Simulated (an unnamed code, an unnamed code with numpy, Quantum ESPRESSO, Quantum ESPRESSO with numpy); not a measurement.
**CdSiN2 (invented, alpha-NaFeO2 type): band edges in two programs**

Aim: do two plane-wave programs agree on the gap, masses and deformation potentials of CdSiN2 (invented, alpha-NaFeO2 type)?

Main program and level: Quantum ESPRESSO 7.5 and the unnamed code; DFT PBE, scalar-relativistic, plane waves, GBRV ultrasoft pseudopotentials, in the first sound run; inputs show where later runs differ.

Most raw output is cut from this account.

### 1. The structure

Symmetry: R-3m, No. 166, trigonal system. Conventional cell: a = 2.923 Å, b = 2.923 Å, c = 16.657 Å, α = 90.00°, β = 90.00°, γ = 120.00°. Nearest to Cd lie 6 N at 2.47 Å and 6 Cd at 2.92 Å and 6 Si at 3.25 Å. Nearest to Si lie 6 N at 1.95 Å and 6 Si at 2.92 Å and 6 Cd at 3.25 Å. Nearest to N lie 3 Si at 1.95 Å and 3 Cd at 2.47 Å. Farther neighbours and most contacts between anions are not listed.

### 2. Ground state, Quantum ESPRESSO

The self-consistent density of the unstrained cell, on which its band runs build.

Contents of scf.in:

```
&CONTROL
  calculation = 'scf'
  prefix      = 'x'
  outdir      = './tmp'
  pseudo_dir  = './pseudo'
  tprnfor     = .true.
  tstress     = .true.
/
&SYSTEM
  ibrav       = 0
  nat         = 4
  ntyp        = 3
  ecutwfc     = 45.0
  ecutrho     = 270.0
  occupations = 'fixed'
  nbnd        = 15
/
&ELECTRONS
  conv_thr         = 1.0d-12
  mixing_beta      = 0.7
  electron_maxstep = 100
/
ATOMIC_SPECIES
 Cd    112.4140  Cd.upf
 Si     28.0850  Si.upf
 N      14.0070  N.upf
CELL_PARAMETERS angstrom
     1.461696236    0.843910716    5.552166746
    -1.461696236    0.843910716    5.552166746
     0.000000000   -1.687821430    5.552166746
ATOMIC_POSITIONS crystal
 Cd     0.000000000   0.000000000   0.000000000
 Si     0.500000000   0.500000000   0.500000000
 N      0.225328850   0.225328850   0.225328850
 N      0.774671150   0.774671150   0.774671150
K_POINTS automatic
 12 12 12 0 0 0
```

Command:

```console
$ OMP_NUM_THREADS=1 mpirun -n 4 pw.x -nk 4 -in scf.in > scf.out
```

On 4 MPI ranks of Arm Neoverse V2, shared host.

This step gave:

```yaml
free_energy: -2239.8303 eV
energy_per_atom: -559.9576 eV
volume_per_atom: 10.27 Å³
pressure: 0.2670 GPa
gap_on_the_ground_state_mesh: 0.9717 eV
```

At this level the gap is 0.97 eV on the k-mesh of the self-consistent run, which can miss the band edges.

### 3. Bands over the whole zone, Quantum ESPRESSO

Transport needs the bands over the whole zone. They are solved at fixed density on 12×12×12 points, with empty bands.

nscf.in, as its differences from scf.in of step 2:

```diff
@@ -1,3 +1,4 @@
 &CONTROL
-  calculation = 'scf'
+  verbosity = 'high'
+  calculation = 'nscf'
   prefix      = 'x'
@@ -5,6 +6,5 @@
   pseudo_dir  = './pseudo'
-  tprnfor     = .true.
-  tstress     = .true.
 /
 &SYSTEM
+  nbnd = 23
   ibrav       = 0
@@ -15,5 +15,6 @@
   occupations = 'fixed'
-  nbnd        = 15
 /
 &ELECTRONS
+  diago_full_acc = .true.
+  diago_thr_init = 1.0d-9
   conv_thr         = 1.0d-12
```

Command:

```console
$ OMP_NUM_THREADS=1 mpirun -n 4 pw.x -nk 4 -in nscf.in > nscf.out
```

Numbers from this step:

* gap on the band mesh: 0.9717 eV

### 4. Effective masses, Quantum ESPRESSO

The curvature is taken from levels at small steps around each extremum, in 13 directions and at two step lengths.

bands.in, as its differences from nscf.in of step 3:

```diff
@@ -2,3 +2,3 @@
   verbosity = 'high'
-  calculation = 'nscf'
+  calculation = 'bands'
   prefix      = 'x'
@@ -36,3 +36,12 @@
  N      0.774671150   0.774671150   0.774671150
-K_POINTS automatic
- 12 12 12 0 0 0
+K_POINTS crystal
+ 212
+   0.000000000  0.000000000  0.000000000 1
+   0.001861089 -0.001861089  0.000000000 1
+   0.001074500  0.001074500 -0.002149001 1
+   0.007069238  0.007069238  0.007069238 1
+   0.002075776 -0.000556202 -0.001519573 1
+   0.000556202 -0.002075776  0.001519573 1
+   0.006314695  0.003682717  0.004998706 1
+  -0.003682717 -0.006314695 -0.004998706 1
+      [... 204 more points cut here ...]
```

Command:

```console
$ OMP_NUM_THREADS=1 mpirun -n 4 pw.x -nk 4 -in bands.in > bands.out
```

Hardware: 4 MPI ranks.

This step gave:

```
gap                             : 0.9333 eV
least direct gap at the extrema : 1.665 eV
```

Principal masses from central differences at 0.008 and 0.03 1/Å; none where several bands meet, where no mass tensor could be fitted or where the gap at the point is too small for a parabola; 0.04 and 0.08 1/Å away from Γ, extrapolated to zero step, since the plane-wave count jumps with k. Band extrema:

```
      band                point       k1      k2       k3  valleys in the zone  degeneracy  E - E_VBM (eV)  direct gap there (eV)  m1 (m_e)  m2 (m_e)  m3 (m_e)  DOS mass of one valley (m_e)  conductivity mass (m_e)  non-parabolicity (1/eV)
conduction                    Γ        0       0        0                    1           1          0.9333                  1.665     0.126     0.267     0.267                         0.207                    0.194                        -
conduction    (-0.01,0.38,0.38)  -0.0133  0.3791   0.3791                    6           1           1.685                   2.29      0.34     0.398     0.693                         0.454                    0.435                        -
   valence           Γ-S_0 0.59  -0.0015   0.199  -0.2008                    6           1               0                  2.839     0.324     0.996      1.47                          0.78                    0.629                        -
   valence  (-0.55,-0.55,-0.39)   0.4467  0.4467  -0.3899                    6           1         -0.4098                  3.537     0.337      1.76      4.51                          1.39                    0.798                        -
```

Cartesian directions of the cell. Directional masses, by row:

```
      band                point  branch from the edge  offset from the edge (eV)  m along 100 (m_e)  m along 010 (m_e)  m along 001 (m_e)  m along 110 (m_e)  m along 101 (m_e)  m along 011 (m_e)  m along 111 (m_e)
conduction                    Γ                     1                          0              0.267              0.267              0.126              0.267              0.171              0.171              0.194
conduction    (-0.01,0.38,0.38)                     1                          0              0.507              0.429              0.386              0.543              0.353               0.36              0.375
   valence           Γ-S_0 0.59                     1                          0              0.854              0.942              0.394              0.823               1.03              0.768               1.36
   valence  (-0.55,-0.55,-0.39)                     1                          0              0.337               2.34               2.77              0.588                0.6               1.77              0.732
```

The refined gap is 0.933 eV, 38 meV under the value on the ground-state mesh, which misses an extremum.

### 5. Transport from the interpolated bands, Quantum ESPRESSO

The bands are interpolated by star functions and summed on a fine mesh. With rigid bands and one relaxation time τ, the Seebeck coefficient is free of τ and the conductivities scale with it.

This step: DFT PBE, scalar-relativistic, plane waves, GBRV ultrasoft pseudopotentials (Quantum ESPRESSO with numpy post-processing).

Numbers from this step:

```yaml
hole_density_of_states_mass_at_300_k: 2.59 m_e, all valleys
electron_density_of_states_mass_at_300_k: 0.215 m_e, all valleys; rough where light
gap_used: 0.9333 eV
```

Mean of the diagonal. The Seebeck coefficient by n-type doping:

```
n-type doping (cm^-3)  300 K (μV/K)  600 K (μV/K)  900 K (μV/K)
               1.0e17             -          -584          -261
               1.0e18             -          -389          -417
               3.0e18             -          -297          -352
               1.0e19             -          -202          -256
               3.0e19             -          -127          -174
               1.0e20         -35.6         -69.7          -105
               3.0e20           -19         -41.9         -74.2
               1.0e21         -40.9         -71.6         -97.7
```

Mean of the diagonal. Seebeck coefficient against p-type doping:

```
p-type doping (cm^-3)  300 K (μV/K)  600 K (μV/K)  900 K (μV/K)
               1.0e17           818           895         -49.7
               1.0e18           620           716           601
               3.0e18           526           622           658
               1.0e19           422           518           576
               3.0e19           329           424           484
               1.0e20           231           322           381
               3.0e20           150           233           290
               1.0e21          81.1           146           197
```

The hot, lightly doped rows show conduction by both carriers. Its onset is set by the gap, which a semilocal level does not get right.

Settings: bands on 12×12×12 points, 1083 star functions (5 a point), sums on 88×88×88; no shift of the gap.

### 6. Deformation potentials, Quantum ESPRESSO

Levels of different cells share no zero. Differences between bands need none; single edges are taken against the potential at the nuclei.

This step gave:

* modulus for uniform scaling (Voigt): 197.9 GPa
* conduction volume potential: -6.687 eV, from the electrostatic potential at the nuclei
* valence volume potential: 1.19 eV, from the electrostatic potential at the nuclei
* longitudinal constants: 410, 410, 372.8 GPa, along x, y and z of the run's Cartesian frame, ions relaxed
* effective acoustic potentials: 10.97, 2.28 eV, electrons and holes, as the scattering model takes them: the volume part, with a shear part where a uniaxial potential or b and d were obtained; below cubic symmetry the r.m.s. over the strain directions that were run, each counted once
* bulk modulus: 196.6 GPa
* volume deformation potential of the gap: -7.877 eV, dE_gap/dlnV
* pressure coefficient of the gap: 42.4 meV/GPa

Central differences at +-0.01; hydro per unit volume strain; mean over a degenerate set; potential at the nuclei: smooth potential under a Gaussian of 0.2 Å, mean over atoms; neither reference gives absolute potentials. Deformation, by row:

```
strain        band       point  kx (Å⁻¹)  ky (Å⁻¹)  kz (Å⁻¹)  dE/d(strain), from the electrostatic potential at the nuclei (eV)  the same from the deepest semicore band (eV)  lowest branch less the mean (eV)  highest branch less the mean (eV)
 hydro  conduction           Γ         0         0         0                                                             -6.687                                             -                                 -                                  -
 hydro     valence  Γ-S_0 0.59     0.431    -0.743     0.001                                                               1.19                                             -                                 -                                  -
    xx  conduction           Γ         0         0         0                                                              -2.42                                             -                                 -                                  -
    xx     valence  Γ-S_0 0.59     0.431    -0.743     0.001                                                              1.259                                             -                                 -                                  -
    xx     valence  Γ-S_0 0.59    -0.428     0.745     0.001                                                              1.237                                             -                                 -                                  -
    xx     valence  Γ-S_0 0.59    -0.859    -0.001     0.001                                                              4.821                                             -                                 -                                  -
    zz  conduction           Γ         0         0         0                                                             -15.32                                             -                                 -                                  -
    zz     valence  Γ-S_0 0.59     0.431    -0.743     0.001                                                             -1.277                                             -                                 -                                  -
```

One per cent more volume, by uniform scaling, moves the gap of 0.93 eV by -79 meV.

### 7. Bands over the whole zone, the unnamed code

This step: DFT PBE, scalar-relativistic, plane waves, PAW; PAW set soft_1 (unnamed code).

Contents of input.yaml:

```yaml
crystal:
  lattice:
    - [1.461696236, 0.8439107157, 5.5521667459]
    - [-1.461696236, 0.8439107157, 5.5521667459]
    - [0.0, -1.6878214303, 5.5521667461]
  atoms:
    - { symbol: Cd, position: [0.0, 0.0, 0.0] }
    - { symbol: Si, position: [0.5, 0.5, 0.5] }
    - { symbol: "N", position: [0.2254537032, 0.2254537032, 0.2254537032] }
    - { symbol: "N", position: [0.7745462968, 0.7745462968, 0.7745462968] }
kpoints:
  mp_grid: { grid: [9, 9, 9] }
  band_path:
    path:
      - [[0.0, 0.0, 0.0], [0.5, 0.5, 0.5], [0.81793135, 0.18206865, 0.5]]
      - [[0.5, -0.18206865, 0.18206865], [0.5, 0.0, 0.0], [0.0, 0.0, 0.0], [0.34103433, -0.34103433, 0.0]]
      - [[0.65896567, 0.0, 0.34103433], [0.5, 0.0, 0.5], [0.0, 0.0, 0.0]]
    npoints: 8
hamiltonian:
  xc: pbe
  pseudopotentials: { kind: paw, paw: { folder: soft_1 } }
scf:
  occupations: { method: gaussian, width: 0.01 }
  n_extra_bands: 10
output:
  eigenvalues: true
  boltztrap: { nscf_kmesh: [12, 12, 12] }
checkpoint:
  read: start.run
  write: ck
  compress: false
  write_wavefunctions: false
  write_every: 100000
```

Command:

```console
$ dft run input.yaml --threads 4 --pin off --max-ram 9216MiB --backend cpu --events-out ev --progress --plain --runs-dir out
```

Wall time 2.7 s (4 threads); peak memory 0.36 GiB; 9.7 s of CPU time.

This step gave:

* free energy: -9658.6250 eV
* energy per atom: -2414.6563 eV
* volume per atom: 10.27 Å³/atom
* gap on the ground-state mesh: 0.9738 eV
* direct gap on the ground-state mesh: 1.646 eV

The electronic bands at the labelled points (eV, zero at the Fermi level of the run; v1 is the highest filled band, c1 the lowest empty one):

```
     point     v4     v3     v2     v1    c1    c2    c3
         Γ  -1.71  -1.71  -1.16  -1.16  0.49  4.99  6.22
   halfway  -1.81  -1.81  -1.06  -1.06  1.86  4.91  5.83
         T  -1.90  -1.90  -0.99  -0.99  3.15  4.32  5.67
   halfway  -4.07  -2.79  -2.33  -1.85  2.16  6.06  7.88
        H2  -5.54  -4.33  -1.75  -1.74  3.66  4.34  5.44
jump to H0  -5.54  -4.33  -1.75  -1.74  3.66  4.34  5.44
   halfway  -5.40  -3.70  -2.35  -2.05  3.79  4.38  5.92
         L  -3.68  -3.54  -2.84  -1.61  3.01  3.83  4.49
   halfway  -4.04  -2.98  -1.17  -1.06  1.84  5.39  7.07
         Γ  -1.71  -1.71  -1.16  -1.16  0.49  4.99  6.22
   halfway  -5.58  -3.01  -2.22  -0.50  2.12  6.18  7.36
        S0  -5.57  -4.38  -1.77  -1.75  3.69  4.84  5.05
jump to S2  -5.57  -4.38  -1.77  -1.75  3.69  4.84  5.05
   halfway  -5.05  -3.09  -2.33  -0.90  2.40  3.14  6.73
         F  -4.06  -3.49  -1.11  -1.04  1.71  2.21  5.74
   halfway  -3.79  -3.10  -1.20  -1.02  1.58  5.26  7.71
         Γ  -1.71  -1.71  -1.16  -1.16  0.49  4.99  6.22
```

The path shows an indirect gap of 0.95 eV (valence top between Γ and S0, conduction bottom at Γ). The least direct gap is 1.65 eV.

### 8. Effective masses, the unnamed code

input.yaml, the sections that differ from step 7:

```yaml
kpoints:
  mp_grid: { grid: [9, 9, 9] }
output:
  eigenvalues: true
  eigenstates:
    kpoints:
      - [0.0, 0.0, 0.0]
      - [0.001861089, -0.001861089, 0.0]
      - [0.0010745, 0.0010745, -0.002149001]
      - [0.007069238, 0.007069238, 0.007069238]
      - [0.002075776, -0.000556202, -0.001519573]
      - [0.000556202, -0.002075776, 0.001519573]
      - [0.006314695, 0.003682717, 0.004998706]
      - [-0.003682717, -0.006314695, -0.004998706]
      [... 204 more points cut here ...]
# crystal, hamiltonian, scf, checkpoint: as in step 7
```

The job ended after 2.7 s (4 threads; peak memory 0.36 GiB).

This step gave:

- gap: 0.9367 eV
- least direct gap at the extrema: 1.646 eV

Principal masses from central differences at 0.008 and 0.03 1/Å; none where several bands meet, where no mass tensor could be fitted or where the gap at the point is too small for a parabola. Band extrema:

```
      band                point       k1      k2       k3  valleys in the zone  degeneracy  E - E_VBM (eV)  direct gap there (eV)  m1 (m_e)  m2 (m_e)  m3 (m_e)  DOS mass of one valley (m_e)  conductivity mass (m_e)  non-parabolicity (1/eV)
conduction                    Γ        0       0        0                    1           1          0.9367                  1.646     0.124     0.261     0.261                         0.204                    0.191                        -
conduction    (-0.01,0.38,0.38)  -0.0117  0.3804   0.3804                    6           1           1.716                  2.319     0.331     0.379     0.681                         0.441                    0.421                        -
   valence           Γ-S_0 0.59  -0.0015  0.1986  -0.2005                    6           1               0                  2.866     0.327      1.01      1.48                         0.788                    0.635                        -
   valence  (-0.55,-0.55,-0.39)   0.4459  0.4459  -0.3916                    6           1         -0.3894                  3.546     0.337      1.78      4.54                           1.4                    0.801                        -
```

Cartesian directions of the cell. Directional masses, by row:

```
      band                point  branch from the edge  offset from the edge (eV)  m along 100 (m_e)  m along 010 (m_e)  m along 001 (m_e)  m along 110 (m_e)  m along 101 (m_e)  m along 011 (m_e)  m along 111 (m_e)
conduction                    Γ                     1                          0              0.261              0.261              0.124              0.261              0.168              0.168              0.191
conduction    (-0.01,0.38,0.38)                     1                          0              0.491              0.408              0.373              0.526              0.344               0.35              0.367
   valence           Γ-S_0 0.59                     1                          0              0.865              0.955              0.397              0.834               1.03              0.773               1.36
   valence  (-0.55,-0.55,-0.39)                     1                          0              0.337               2.33               2.82               0.59              0.603               1.79              0.735
```

The refined gap is 0.937 eV, 37 meV under the value on the ground-state mesh, which misses an extremum.

### 9. Transport from the interpolated bands, the unnamed code

This step: DFT PBE, scalar-relativistic, plane waves, PAW; PAW set soft_1 (unnamed code with numpy post-processing).

This step gave:

* hole density-of-states mass at 300 K: 2.62 m_e, all valleys
* electron density-of-states mass at 300 K: 0.211 m_e, all valleys; rough where light
* gap used: 0.9367 eV

Mean of the diagonal. Table of Seebeck coefficient by n-type doping:

```
n-type doping (cm^-3)  300 K (μV/K)  600 K (μV/K)  900 K (μV/K)
               1.0e17             -          -582          -269
               1.0e18             -          -388          -417
               3.0e18             -          -295          -350
               1.0e19             -          -200          -254
               3.0e19             -          -126          -172
               1.0e20         -34.7         -68.6          -102
               3.0e20         -18.7         -40.4         -70.6
               1.0e21         -39.9         -69.3         -94.9
```

Mean of the diagonal. Seebeck coefficient against p-type doping:

```
p-type doping (cm^-3)  300 K (μV/K)  600 K (μV/K)  900 K (μV/K)
               1.0e17           820           898         -54.8
               1.0e18           622           718           606
               3.0e18           527           623           661
               1.0e19           424           520           578
               3.0e19           331           426           486
               1.0e20           233           324           384
               3.0e20           151           234           292
               1.0e21          81.9           147           199
```

The hot, lightly doped rows show conduction by both carriers. Its onset is set by the gap, which a semilocal level does not get right.

Settings: bands on 12×12×12 points, 1083 star functions (5 a point), sums on 88×88×88; no shift of the gap.

The thermal density-of-states mass of electrons, 0.21 mₑ, agrees with 0.20 mₑ from the curvature and the valley count.

(Part 1 of 2 ends here.)

[Launcher and loader lines and one remark on files are left out of these logs.]

[Logs are printed without paths, hosts, clocks, repeated set-up lines and the standing remarks that a program may print on its own settings, such as how far it seeks lower states.]

[Hosts, paths, dates, database ids (printed as entryN), source tags and the programs' standing remarks are cut or masked in the printed files.]
